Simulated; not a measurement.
# Angle-resolved view of ZrS2 on MoS2, part 2 of 5

Wanted: the spectral function of ZrS2 on MoS2 in each sheet's zone.

DFT, PBE, plane-wave PAW, default files, scalar-relativistic (the session's first sound run).

So far, ionisation potential, upper face (eV): step 2 (relaxation) 5.96.

## (3) Unfolding onto the small cell

The supercell folds the bands of 3 small cells together. Projecting each state on the small cell's wave vectors undoes that and gives the initial-state part of what angle-resolved photoemission maps, without matrix elements.

input.yaml

```yaml
crystal:
  lattice:
    - [6.3036713852, 0.0, 0.0]
    - [-3.1518356926, 5.4591395567, 0.0]
    - [0.0, 0.0, 23.1467899919]
  atoms:
    - { symbol: S, position: [0.3348281007, 0.3345091104, 0.698206254] }
    - { symbol: S, position: [0.6654908896, 0.0003189903, 0.698206254] }
    - { symbol: S, position: [0.9996810097, 0.6651718993, 0.698206254] }
    - { symbol: Zr, position: [0.0, 0.0, 0.6359590583] }
    - { symbol: Zr, position: [0.3333333333, 0.6666666667, 0.6347579937] }
    - { symbol: Zr, position: [0.6666666667, 0.3333333333, 0.6342972492] }
    - { symbol: S, position: [0.3315093399, 0.9996486259, 0.5720086825] }
    - { symbol: S, position: [0.668139286, 0.6684906601, 0.5720086825] }
    - { symbol: S, position: [1.0003513741, 0.331860714, 0.5720086825] }
    - { symbol: S, position: [9.62799e-05, 0.5016032836, 0.4361739386] }
    - { symbol: S, position: [0.0, 0.0, 0.4365086293] }
    - { symbol: S, position: [0.4983967164, 0.4984929963, 0.4361739386] }
    - { symbol: S, position: [0.5015070037, -9.62799e-05, 0.4361739386] }
    - { symbol: Mo, position: [0.1657985861, 0.3331739861, 0.3686215233] }
    - { symbol: Mo, position: [0.1673754, 0.8342014139, 0.3686215233] }
    - { symbol: Mo, position: [0.6666666667, 0.3333333333, 0.3685989944] }
    - { symbol: Mo, position: [0.6668260139, 0.8326246, 0.3686215233] }
    - { symbol: S, position: [4.13334e-05, 0.5006818956, 0.3008502492] }
    - { symbol: S, position: [0.0, 0.0, 0.3008652472] }
    - { symbol: S, position: [0.4993181044, 0.4993594379, 0.3008502492] }
    - { symbol: S, position: [0.5006405621, -4.13334e-05, 0.3008502492] }
kpoints:
  mp_grid: { grid: [6, 6, 1] }
scf:
  occupations: { method: fermi_dirac, width: 0.02 }
  n_extra_bands: 23
hamiltonian:
  xc: pbe
  pseudopotentials: { kind: paw }
output:
  forces: true
  write_potential: true
  volumetric_format: []
  dos:
    projected:
      site_lists:
        upper: [0, 1, 2, 3, 4, 5, 6, 7, 8]
        lower: [9, 10, 11, 12, 13, 14, 15, 16, 17, 18, 19, 20]
    de: 0.05
    e_range: [-30, 12]
    method: { smearing: { sigma: 0.12, scheme: gaussian } }
  eigenstates:
    kpoints:
      - [0.0, 0.0, 0.0]
      - [-0.0625, 0.0, 0.0]
      - [-0.125, 0.0, 0.0]
      - [-0.1875, 0.0, 0.0]
      - [-0.25, 0.0, 0.0]
      - [-0.3125, 0.0, 0.0]
      # [... 29 more points ...]
      - [0.0, -0.125, 0.0]
      - [0.0, -0.0625, 0.0]
    e_range: [-6.0, 4.0]
    unfold:
      supercell_matrix: [[2, 1, 0], [-1, 1, 0], [0, 0, 1]]
      layers: { axis: 3, edges: [0.008433, 0.504262, 0.990623] }
efield:
  axis: 3
  dipole_correction: true
```

Run with:

```sh
> dft run input.yaml --threads 4 --pin off --max-ram 14336MiB --backend cpu --events-out ev --progress --plain --runs-dir out
```

Numbers of over 12 decimals in the logs are rounded to 6 here.

The log of the run:

```text
[...]
Crystal: 21 atoms, lattice volume = 796.542 Å³
Basis set: ecut = 420 eV, 15569 PW (Γ), exchange–correlation on 90×90×320 points (8 copies of the dense FFT grid, shifted against one another)
Bands: 111, of which v1, the nominal top of the filled ones, is band 88 counted from 1 (87 counted from 0)
Symmetry: 3 space group operations
[...]
k-points: 8 of 36 (time reversal used)
[...]
SCF iter   1: F=—  HF=-45028.975833 eV  |F-HF|=—  |Δ(HF+E_count)|=         —  Δρ=3.20e-3  dr2=2.78e-1  ethr=1.77e-3  p=-0.115 e·Å  D=-2.62e-2 V/Å  ΔV_dip=0.61 eV  dr2_dipole=7.96e-2  V_vac-E_F(+/−)=5.77/5.17 eV  ⟨swp⟩=8.6  Hψ=4195  notcnv=0  defer=7
[...]
SCF iter  10: F=-45028.954099 eV  HF=-45028.954099 eV  |F-HF|=9.15e-8  |Δ(HF+E_count)|=   8.69e-7  Δρ=2.71e-6  dr2=7.56e-8  ethr=5.68e-11  p=-0.019 e·Å  D=-4.36e-3 V/Å  ΔV_dip=0.10 eV  dr2_dipole=7.15e-9  V_vac-E_F(+/−)=5.65/5.55 eV  ⟨swp⟩=16.8  Hψ=8098  notcnv=0
SCF 1 converged in 10 iterations: F = -45028.954099 eV  dr2 = 7.56e-8
[...]
NSCF: frozen V_eff on 37 k-points
efield: sawtooth ramp at fractional position 0.9495 (kept from the solve that this one continues, or follows in the run), width 0.1000; the density the first Hamiltonian is built on has a dipole p = -0.019 e·Å; the dipole correction subtracts the counter field D = -4.36e-3 V/Å, which shifts the + side's vacuum level by +0.10 eV against the − side's; the planar-averaged density in the ramp window peaks in size at 3.3e-6 e/Å³
SCF converged after 10 iterations
Free energy (F): -45028.954099 eV
[...]
Internal energy: -45028.954099 eV  (E = F + TS)
E sigma→0 (E₀):  -45028.954099 eV
Entropy (-TS):   -0.000000 eV (-0.000 meV/atom)
Fermi energy:    2.169211 eV
Dipole field:    D = -0.004413 V/Å  (p = -0.019428 e·Å, saw-weighted, corrected)
Work function:   Φ+ = 5.6550 eV   Φ− = 5.5528 eV
[...]
--- Forces (eV/Å), atoms counted from 1 ---
  atom   1  S     -0.00020410    -0.00039519     0.08849607
  atom   2  S      0.00044429     0.00002084     0.08849607
  atom   3  S     -0.00024019     0.00037435     0.08849607
  atom   4  Zr     0.00000000    -0.00000000     0.08148293
  atom   5  Zr    -0.00000000     0.00000000     0.08103559
  atom   6  Zr    -0.00000000     0.00000000     0.07987520
  atom   7  S     -0.00192370     0.00020779     0.04168787
  atom   8  S      0.00114180     0.00156207     0.04168787
  atom   9  S      0.00078189    -0.00176987     0.04168787
  atom  10  S      0.00151533    -0.00286168     0.00954522
  atom  11  S      0.00000000     0.00000000     0.01064139
  atom  12  S      0.00172062     0.00274316     0.00954522
  atom  13  S     -0.00323596     0.00011852     0.00954522
  atom  14  Mo     0.00019020    -0.00031292    -0.05863552
  atom  15  Mo    -0.00036610    -0.00000826    -0.05863552
  atom  16  Mo     0.00000000     0.00000000    -0.05944499
  atom  17  Mo     0.00017590     0.00032118    -0.05863552
  atom  18  S     -0.00069610     0.00040699    -0.10923705
  atom  19  S     -0.00000000     0.00000000    -0.10893661
  atom  20  S     -0.00000441    -0.00080634    -0.10923705
  atom  21  S      0.00070051     0.00039935    -0.10923705
  max |Σ_I F_I| component: 2.23e-4 eV/Å
--- Band table (eV; the first three rows and the last of 8) ---
  k-point 0: bands = [... 84 lower, 1.1699, 1.4062, 1.4062, 1.8657, 3.0968, 3.0968, 3.8633, 3.8725, ... 19 higher]
  k-point 1: bands = [... 84 lower, 1.1160, 1.3190, 1.3252, 1.8136, 3.2605, 3.3270, 3.5266, 3.7517, ... 19 higher]
  k-point 2: bands = [... 84 lower, 1.0788, 1.3231, 1.3266, 1.5598, 2.8847, 3.4621, 3.5419, 3.6004, ... 19 higher]
  k-point 7: bands = [... 84 lower, 1.0078, 1.0207, 1.0212, 1.8021, 2.6713, 2.6755, 2.6791, 3.5829, ... 19 higher]
```

Wall time 4 min (4 threads of Arm Neoverse V1, shared host); peak memory 3.6 GiB; 16 min of CPU time.

The column dr2 measures how far the density is from self-consistency, as an energy; F and HF (Harris–Foulkes) agree once it is small.

This step gave:

| Quantity | Value |
| --- | --- |
| free energy | -45028.9541 eV |
| gap on the k-mesh | 0.6205 eV |
| zero of energy | valence-band maximum |
| share of occupied states in no projected shell | 0.0086 of the occupied states in the window |
| ionisation potential, lower face | 5.857 eV |

A(k,E), total over k along the path and E. Zero: valence-band maximum.

Values in eV⁻¹, 12 rows by 16 columns, each cell a mean:
```
1.92 2.30 2.74 2.52 2.14 1.35 1.00 1.04 1.88 2.02 1.91 2.67 3.26 3.35 2.42 1.88
4.99 4.41 3.46 2.99 3.11 3.06 2.64 2.81 3.10 3.57 3.61 3.08 3.04 3.38 4.45 5.03
1.66 1.93 2.57 2.89 2.77 2.11 1.46 1.67 2.06 1.82 1.75 1.67 1.33 1.20 1.53 1.66
0.26 0.30 0.38 0.48 0.60 1.16 1.97 1.69 1.21 1.25 1.18 0.90 0.76 1.11 0.58 0.27
0.36 0.35 0.29 0.30 0.41 0.76 1.04 0.94 0.62 0.49 0.67 0.81 0.83 0.43 0.37 0.37
1.37 1.26 1.38 1.80 2.16 2.72 3.77 3.46 2.56 2.02 1.40 1.34 1.38 1.27 1.25 1.37
1.94 1.97 2.30 2.46 3.27 4.15 3.60 3.88 3.62 3.24 3.54 3.24 3.06 2.47 2.01 1.95
3.79 3.62 3.44 3.25 3.02 2.28 1.78 1.83 2.76 2.41 2.07 2.34 2.51 3.36 3.60 3.78
2.89 3.75 3.68 3.51 3.63 3.01 3.07 2.98 3.12 3.61 3.21 3.26 3.41 3.46 3.86 2.94
3.20 2.53 3.32 4.37 3.70 3.25 3.07 3.17 3.47 4.17 4.24 4.10 4.01 3.18 2.32 3.12
2.06 2.47 2.21 1.43 1.48 2.04 2.16 2.13 1.93 1.90 2.65 2.40 1.81 2.34 2.60 2.10
1.59 1.56 2.02 2.22 1.61 0.71 0.47 0.52 0.95 1.59 1.63 2.06 2.60 2.17 1.54 1.59
```
Columns: k along the path (Å⁻¹) from 0 to 2.72; rows upwards: E (eV) from -5.40 to 3.66.

A(k,E), top over k along the path and E. Zero: valence-band maximum.

Ten even steps from '_' (0.06 eV⁻¹) to '@' (3.50 eV⁻¹), each cell a mean:
```
______..::::..__________________________..::------::..______
::--====--------..________________::--==++********####++--::
##**--::......::----..______..::--==++++==::......::--++####
----====--::::....::==========--====::..______________..::--
----====++******++==::::::::::==--..__________________::==--
______....::----++**%%##**####++--..______________..--::____
____________________..--==--::::::--==--::......::--..______
____________________________________....--------::__________
______________________......________________________________
________________......::++--......__________________________
____________..::::::++##**####==--::::..____________________
________::----::--**##==----++****++====::::::::..__________
....::----::..--==++--......::==::--==**####******==--::....
++++==::::::======::____....__..--........::----==++====++++
%%##**++**##++==::..............::--......::::..::--****##%%
--==**%%%%++--::----::::::::::::==**############%%%%%%##==--
::--++----==++++====**%%%%%%##++----++++====++**++--::--==::
@@##++==++**##**++==::......::==++++++==----::::--======**@@
++**++++++==----====--::....::--========::....__......--++++
..........________..::------::..______..----......::----....
__________________________________________::--------..______
____________________________________________________________
```
Columns: k along the path (Å⁻¹) from 0 to 2.72; rows upwards: E (eV) from -5.40 to 3.66.

A(k,E), bottom over k along the path and E. Zero: valence-band maximum.

Ten even steps from '0' (0.13 eV⁻¹) to '9' (3.72 eV⁻¹), each cell a mean:
```
112342124521112452111212343211
665445664333333335422356544566
889876544565556544577655567888
556677766533233455444567777655
001112211000000013455432211110
000000000000000000011000000000
000000000000000000000000000000
000000000000000000000000000000
000000000011111000000000000000
111111112222222332111111111111
443334444445655444433344333344
332222234458996334555433333333
555334454364236653222344443455
446765433643333555444444445544
333454325433233333332211233333
443223476432223343222222233344
112323555789999888654444444211
001134554333333334667888642100
223455433332223334677777654322
332221111122322112222211233233
444322221110001111233222223444
222367765200000135543456653222
```
Columns: k along the path (Å⁻¹) from 0 to 2.72; rows upwards: E (eV) from -5.40 to 3.66.

Peaks of A(k,E) at the labelled points: for each region the eleven nearest the zero at most, each over 6 % of that point's highest, and the highest may be left out; weight and spread sum the levels within three half widths or 0.3 eV, so near peaks share levels. Peaks of the spectral function, the first 40 of 76 rows:

| point | weight on | E (eV) | A (1/eV) | weight near the peak | rms spread of levels (eV) |
| --- | --- | --- | --- | --- | --- |
| K | total | -3.72 | 5.724 | 2.971 | 0.07 |
| K | total | -2.56 | 4.598 | 3.396 | 0.168 |
| K | total | -2.28 | 4.682 | 4.333 | 0.251 |
| K | total | -1.84 | 4.067 | 3.289 | 0.248 |
| K | total | -1.54 | 2.99 | 2.29 | 0.18 |
| K | total | -0.7 | 2.8 | 1.513 | 0.125 |
| K | total | -0.02 | 0.636 | 0.198 | 0.158 |
| K | total | 2.02 | 3.141 | 2.228 | 0.144 |
| K | total | 2.3 | 4.008 | 4.098 | 0.279 |
| K | total | 2.74 | 7.496 | 5.012 | 0.178 |
| K | top | -3.72 | 5.284 | 2.911 | 0.07 |
| K | top | -2.3 | 3.541 | 2.71 | 0.202 |
| K | top | 2 | 2.309 | 0.996 | 0.008 |
| K | top | 2.68 | 3.778 | 1.974 | 0.069 |
| K | bottom | -4.96 | 3.051 | 1.387 | 0.003 |
| K | bottom | -4.24 | 2.203 | 0.96 | 0.016 |
| K | bottom | -3.22 | 0.862 | 0.293 | 0.093 |
| K | bottom | -2.64 | 2.474 | 1.279 | 0.136 |
| K | bottom | -1.82 | 2.43 | 2.044 | 0.231 |
| K | bottom | -1.52 | 2.548 | 1.839 | 0.183 |
| K | bottom | -0.7 | 2.639 | 1.48 | 0.126 |
| K | bottom | -0.02 | 0.567 | 0.195 | 0.153 |
| K | bottom | 2.3 | 3.045 | 1.5 | 0.147 |
| K | bottom | 2.8 | 4.294 | 2.648 | 0.119 |
| Γ | total | -4.96 | 0.698 | 0.196 | 0.003 |
| Γ | total | -4.26 | 4.125 | 1.907 | 0.032 |
| Γ | total | -3.18 | 7.931 | 4.47 | 0.078 |
| Γ | total | -2.12 | 2.457 | 1.381 | 0.193 |
| Γ | total | -0.98 | 6.419 | 3.9 | 0.149 |
| Γ | total | -0.48 | 5.345 | 2.748 | 0.109 |
| Γ | total | -0.02 | 2.166 | 2.604 | 0.2 |
| Γ | total | 1.22 | 4.454 | 1.996 | 0 |
| Γ | total | 2.2 | 3.228 | 1.763 | 0.154 |
| Γ | total | 2.8 | 3.31 | 1.756 | 0.101 |
| Γ | top | -4.3 | 2.059 | 0.936 | 0.01 |
| Γ | top | -3.08 | 4.3 | 1.997 | 0.01 |
| Γ | top | -2.14 | 0.833 | 0.316 | 0.06 |
| Γ | top | -1.14 | 1.566 | 0.701 | 0.136 |
| Γ | top | -0.46 | 4.278 | 1.994 | 0.042 |
| Γ | top | 1.22 | 4.324 | 1.996 | 0 |

The DOS has structure finer than the step of the table below, so its rows give means over 1 eV, whole bins alone (the curve runs from -29.3 to 3.38 eV). Peaks (eV: height): total -27.3: 61.7, -12.1: 27.0, -3.9: 26.9, 2.9: 26.5; S 3p -3.9: 17.1, -3.2: 16.6, -2.6: 16.0, -1.5: 18.6; S 3s -12.1: 21.3; Mo 4d -5.1: 5.58, -3.2: 6.62, -0.8: 8.18, 2.3: 12.2; Zr 4d -3.6: 3.86, -2.9: 5.58, 1.2: 5.59, 3.2: 10.9.

* holds the states left over by the projection beside any projected weight of its own, shared among the starred shells. DOS against E, zero at the valence-band maximum; means over each step; 7 of 10 lines; values in states/eV/cell:

| E (eV) | total | S 3p | S 3s | Mo 4d | Zr 4d | Zr 5s | Mo 5s |
| --- | --- | --- | --- | --- | --- | --- | --- |
| -28 | 1.53 | 0.0271 | 0.0146 | 0 | 0.00263 | 0.00355 | 1.2e-6 |
| -27 | 16.5 | 0.221 | 0.0708 | 0 | 0.0209 | 0.0216 | 8.3e-6 |
| -26 | 0 | 0 | 0 | 0 | 0 | 0 | 0 |
| -25 | 0 | 0 | 0 | 0 | 0 | 0 | 0 |
| -24 | 0 | 0 | 0 | 0 | 0 | 0 | 0 |
| -23 | 0 | 0 | 0 | 0 | 0 | 0 | 0 |
| -22 | 0 | 0 | 0 | 0 | 0 | 0 | 0 |
| -21 | 0 | 0 | 0 | 0 | 0 | 0 | 0 |
| -20 | 0 | 0 | 0 | 0 | 0 | 0 | 0 |
| -19 | 0 | 0 | 0 | 0 | 0 | 0 | 0 |
| -18 | 0 | 0 | 0 | 0 | 0 | 0 | 0 |
| -17 | 0 | 0 | 0 | 0 | 0 | 0 | 0 |
| -16 | 0 | 0 | 0 | 0 | 0 | 0 | 0 |
| -15 | 8.8e-4 | 0 | 4.8e-4 | 0 | 0 | 9.7e-7 | 3.8e-4 |
| -14 | 1.60 | 0.0466 | 0.952 | 0.0173 | 2.1e-4 | 0.00154 | 0.573 |
| -13 | 6.67 | 0.220 | 5.11 | 0.356 | 0.0103 | 0.342 | 0.546 |
| -12 | 19.4 | 0.272 | 15.9 | 1.32 | 1.08 | 0.526 | 0.118 |
| -11 | 0.314 | 0.00306 | 0.291 | 5.3e-4 | 0.00991 | 0.00309 | 1.9e-5 |
| -10 | 0 | 0 | 0 | 0 | 0 | 0 | 0 |
| -9 | 0 | 0 | 0 | 0 | 0 | 0 | 0 |
| -8 | 0 | 0 | 0 | 0 | 0 | 0 | 0 |
| -7 | 0 | 0 | 0 | 0 | 0 | 0 | 0 |
| -6 | 2.86 | 1.79 | 0.0890 | 0.765 | 0.00478 | 7.1e-4 | 0.157 |
| -5 | 10.4 | 6.50 | 0.208 | 2.96 | 0.263 | 0.110 | 0.197 |
| -4 | 18.4 | 11.9 | 0.828 | 2.65 | 2.04 | 0.391 | 0.298 |
| -3 | 22.9 | 14.8 | 0.448 | 3.80 | 3.27 | 0.165 | 0.0541 |
| -2 | 18.7 | 13.7 | 0.421 | 3.16 | 0.979 | 0.0618 | 0.0403 |
| -1 | 15.8 | 10.8 | 0.220 | 3.98 | 0.454 | 0.0114 | 0.0741 |
| 0 | 2.93 | 1.03 | 0.0385 | 1.75 | 0.0336 | 0.00150 | 0.0145 |
| 1 | 4.43 | 0.875 | 0.0599 | 0.0448 | 3.24 | 0.0562 | 0.00119 |
| 2 | 15.4 | 4.38 | 0.130 | 6.35 | 3.95 | 0.0292 | 0.101 |

Sums over each group's atoms; a table of it gives point samples, which can step over narrow peaks. The DOS of the group by E, zero at the valence-band maximum; 7 of 9 lines; values in states/eV:

| E (eV) | lower: S 3p | upper: S 3p | lower: Mo 4d | lower: S 3s | upper: S 3s | upper: Zr 4d | upper: Zr 5s |
| --- | --- | --- | --- | --- | --- | --- | --- |
| -28 | 0 | 0 | 0 | 0 | 0 | 0 | 0 |
| -27 | 0 | 0.0532 | 0 | 0 | 0.00603 | 0.00398 | 0.00266 |
| -26 | 0 | 0 | 0 | 0 | 0 | 0 | 0 |
| -25 | 0 | 0 | 0 | 0 | 0 | 0 | 0 |
| -24 | 0 | 0 | 0 | 0 | 0 | 0 | 0 |
| -23 | 0 | 0 | 0 | 0 | 0 | 0 | 0 |
| -22 | 0 | 0 | 0 | 0 | 0 | 0 | 0 |
| -21 | 0 | 0 | 0 | 0 | 0 | 0 | 0 |
| -20 | 0 | 0 | 0 | 0 | 0 | 0 | 0 |
| -19 | 0 | 0 | 0 | 0 | 0 | 0 | 0 |
| -18 | 0 | 0 | 0 | 0 | 0 | 0 | 0 |
| -17 | 0 | 0 | 0 | 0 | 0 | 0 | 0 |
| -16 | 0 | 0 | 0 | 0 | 0 | 0 | 0 |
| -15 | 0 | 0 | 0 | 0 | 0 | 0 | 0 |
| -14 | 0.0462 | 0.00103 | 0.0133 | 1.12 | 0.00372 | 1.7e-4 | 0.00198 |
| -13 | 0.181 | 0.0115 | 0.203 | 3.87 | 0.497 | 0.00424 | 0.281 |
| -12 | 0.156 | 0.0977 | 1.75 | 8.26 | 11.1 | 1.81 | 0.593 |
| -11 | 0 | 0 | 0 | 0 | 0 | 0 | 0 |
| -10 | 0 | 0 | 0 | 0 | 0 | 0 | 0 |
| -9 | 0 | 0 | 0 | 0 | 0 | 0 | 0 |
| -8 | 0 | 0 | 0 | 0 | 0 | 0 | 0 |
| -7 | 0 | 0 | 0 | 0 | 0 | 0 | 0 |
| -6 | 1.03 | 0.00734 | 0.343 | 0.0562 | 3.9e-4 | 0.00159 | 2.4e-4 |
| -5 | 6.80 | 0.230 | 3.37 | 0.225 | 0.00260 | 0.0752 | 0.0282 |
| -4 | 9.18 | 5.51 | 3.91 | 1.07 | 0.257 | 1.94 | 0.451 |
| -3 | 5.52 | 8.30 | 3.42 | 0.124 | 0.162 | 3.92 | 0.185 |
| -2 | 7.46 | 5.39 | 3.57 | 0.312 | 0.135 | 0.886 | 0.0794 |
| -1 | 5.44 | 4.87 | 4.09 | 0.153 | 0.0521 | 0.389 | 0.0198 |
| 0 | 0.602 | 0.153 | 1.27 | 0.0339 | 0.00307 | 0.0176 | 0.00167 |
| 1 | 0.0248 | 0.878 | 0.0451 | 0.00697 | 0.0620 | 3.09 | 0.0667 |
| 2 | 3.84 | 0.888 | 7.27 | 0.102 | 0.0249 | 3.16 | 0.0286 |
| 3 | 4.82 | 1.42 | 7.38 | 0.411 | 0.0349 | 9.13 | 0.179 |

Simulated valence spectra by photon energy, shown to 13 eV, since a deeper line would dwarf them at some energies; the 100 % can be that line's tail at the edge; this run's widths, added to any smearing of the DOS itself: Gaussian 0.15 eV, Lorentzian 0.2 eV plus 0.05 an eV of depth. Intensity against binding energy, zero at the valence-band maximum; values in % of the maximum within 13 eV:

| binding energy (eV) | 21.2 eV | 40.8 eV | 1486.7 eV | 5950 eV | 9251.7 eV |
| --- | --- | --- | --- | --- | --- |
| -1.0 | 1.82 | 1.95 | 1.51 | 0.625 | 0.503 |
| -0.5 | 3.14 | 3.33 | 2.53 | 0.929 | 0.713 |
| 0.0 | 12.7 | 14.7 | 10.6 | 3.23 | 2.22 |
| 0.5 | 36.9 | 41.0 | 30.0 | 8.62 | 5.74 |
| 1.0 | 54.6 | 46.5 | 37.6 | 10.9 | 7.59 |
| 1.5 | 68.4 | 48.0 | 41.5 | 12.4 | 8.94 |
| 2.0 | 65.4 | 54.8 | 42.6 | 13.3 | 9.74 |
| 2.5 | 83.5 | 78.7 | 49.2 | 14.9 | 10.8 |
| 3.0 | 94.7 | 94.4 | 54.3 | 16.0 | 11.5 |
| 3.5 | 81.6 | 77.0 | 50.7 | 17.5 | 13.7 |
| 4.0 | 68.7 | 65.1 | 47.3 | 19.3 | 16.3 |
| 4.5 | 37.5 | 35.8 | 25.7 | 9.92 | 8.23 |
| 5.0 | 31.2 | 29.3 | 24.8 | 8.86 | 6.93 |
| 5.5 | 25.8 | 24.5 | 22.0 | 8.21 | 6.57 |
| 6.0 | 9.52 | 9.17 | 8.64 | 3.80 | 3.24 |
| 6.5 | 3.56 | 3.99 | 3.72 | 1.97 | 1.76 |
| 7.0 | 2.05 | 2.73 | 2.68 | 1.70 | 1.56 |
| 7.5 | 1.40 | 2.28 | 2.41 | 1.74 | 1.64 |
| 8.0 | 1.03 | 2.14 | 2.45 | 1.96 | 1.88 |
| 8.5 | 0.805 | 2.21 | 2.73 | 2.35 | 2.28 |
| 9.0 | 0.648 | 2.48 | 3.29 | 2.98 | 2.92 |
| 9.5 | 0.535 | 3.05 | 4.31 | 4.05 | 3.99 |
| 10.0 | 0.450 | 4.21 | 6.22 | 5.99 | 5.93 |
| 10.5 | 0.385 | 6.81 | 10.3 | 10.1 | 10.0 |
| 11.0 | - | 14.2 | 21.7 | 21.3 | 21.2 |
| 11.5 | - | 39.4 | 59.2 | 58.0 | 57.6 |
| 12.0 | - | 60.9 | 99.2 | 98.7 | 98.5 |
| 12.5 | - | 39.5 | 79.1 | 81.8 | 82.4 |

(Continued in part 3 of 5.)

[Logs are printed without paths, hosts, clocks, repeated set-up lines and the standing remarks that a program may print on its own settings, such as how far it seeks lower states.]

[Hosts, paths, dates, database ids (printed as entryN), source tags and the programs' standing remarks are cut or masked in the printed files.]

[Maps of the electrostatic potential energy from the program leave out the sawtooth potential of an applied field or a dipole correction, so their vacuum need not be flat; work functions include it.]
